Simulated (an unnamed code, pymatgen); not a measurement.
# Diffraction from MnSn3S4 with Mn on site 2 exchanged with Sn on site 1

Space group P-43m (no. 215), a = 6.2478 Å.

| site | atom | x | y | z |
| --- | --- | --- | --- | --- |
| 3c | Sn | 1/2 | 1/2 | 0 |
| 1a | Mn | 0 | 0 | 0 |
| 4e | S | 0.7771 | 0.2229 | 0.7771 |

A made-up structure: cell and coordinates come from a PBE relaxation of a made-up starting structure.

The pattern is calculated, not measured: kinematic powder X-ray diffraction, neutral independent atoms without anomalous dispersion, Lorentz-polarisation factor of an unpolarised beam without monochromator (pymatgen; no thermal factor). The library's third form-factor coefficient of Sn was corrected from 2.118 to 2.78.

Radiation: Cu Kα (mean) X-rays, λ = 1.54184 Å; lines of intensity 0.1 or more. Sites are counted in the order of the table. The series: Mn on site 2 exchanged with Sn on site 1. At x = 0.5 the mixed sites hold 0.8333 Sn, 0.1667 Mn (multiplicity 3); 0.5 Mn, 0.5 Sn (multiplicity 1), and the other members scale with x.

The cell is held, so positions stay and only intensities move (strongest line of each pattern = 100). Lines of equal d are named together, the strongest family first.

```csv
2θ (°),hkl,x = 0,0.05,0.2,0.5
14.18,100,1.8,1.4,0.5,<0.1
20.10,110,4.2,3.6,2.2,0.3
24.68,111,100.0,100.0,100.0,100.0
28.57,200,22.1,22.1,22.1,22.1
32.03,210,5.7,5.1,3.6,1.4
35.19,211,3.9,3.6,2.7,1.5
40.85,220,57.2,57.2,57.2,57.2
43.45,300+221,2.1,1.9,1.4,0.7
45.93,310,1.6,1.4,1.0,0.3
48.31,311,45.1,45.1,45.1,45.1
50.61,222,6.9,6.9,6.9,6.9
52.83,320,<0.1,<0.1,<0.1,0.2
54.99,321,1.5,1.3,0.9,0.5
59.15,400,8.6,8.6,8.6,8.6
61.16,322+410,2.0,1.9,1.4,0.7
63.13,411+330,1.1,1.1,0.9,0.7
65.07,331,18.2,18.2,18.2,18.2
66.98,420,9.4,9.4,9.4,9.4
68.87,421,1.2,1.1,0.8,0.3
70.72,332,0.8,0.7,0.5,0.3
74.38,422,16.6,16.6,16.6,16.6
```

Among lines that reach an intensity of 2 and stay in both lists, at x = 0.5 110 falls most (4.2 to 0.3). Each list is scaled to its own strongest line, so a change of that line moves all others; ratios of lines are what counts.

The contrast between Mn and Sn is 25 electrons for X-rays and 9.96 fm for neutrons (-3.73 and 6.225 fm).

**Question.** A further sample has I(111) = 100.00 and I(110) = 1.75. What is x?

The ratio I(111)/I(110) runs 23.641 at 0, 27.397 at 0.05, 46.296 at 0.2, 294.118 at 0.5. The sample's 57.143 interpolates to 0.234 on a logarithmic scale of the ratio; the value used was 0.25.

The same ends with neutrons of λ = 1.622 Å (no thermal factor), 2θ from 0° to 70°, the lines of either list (24 at most); a dash means under 0.1:

```csv
2θ (°),hkl,x = 0,0.5
14.92,100,38.5,1.1
21.16,110,55.9,5.4
25.99,111,92.9,92.9
30.09,200,2.7,2.7
33.75,210,68.6,13.1
37.08,211,49.5,11.2
43.08,220,100.0,100.0
45.84,221+300,37.1,6.8
48.47,310,30.9,4.7
51.00,311,74.4,74.4
53.44,222,2.2,2.2
55.81,320,4.6,0.8
58.12,321,36.0,6.4
62.56,400,24.5,24.5
64.72,322+410,48.6,12.0
66.83,411+330,26.6,9.2
68.92,331,46.9,46.9
```

Wall times in the study that this comes from, which may hold more runs than are used here (MnSn3S4), all on 4 threads of Arm Neoverse V2, shared host:

| program | run | level | atoms | k-mesh | cutoff | runs | wall time |
| --- | --- | --- | --- | --- | --- | --- | --- |
| pymatgen | X-ray powder pattern | – | – | – | – | 5 | 1.1 to 1.2 s each |
| pymatgen | neutron powder pattern | – | – | – | – | 2 | 1.2 s each |
| unnamed code | cell relaxation | PBE, spin-polarised | 8 | 5×5×5 | 420 eV | 1 | 57 s |

[Logs are printed without paths, hosts, clocks, repeated set-up lines and the standing remarks that a program may print on its own settings, such as how far it seeks lower states.]

[A formula made up here can match a known compound.]
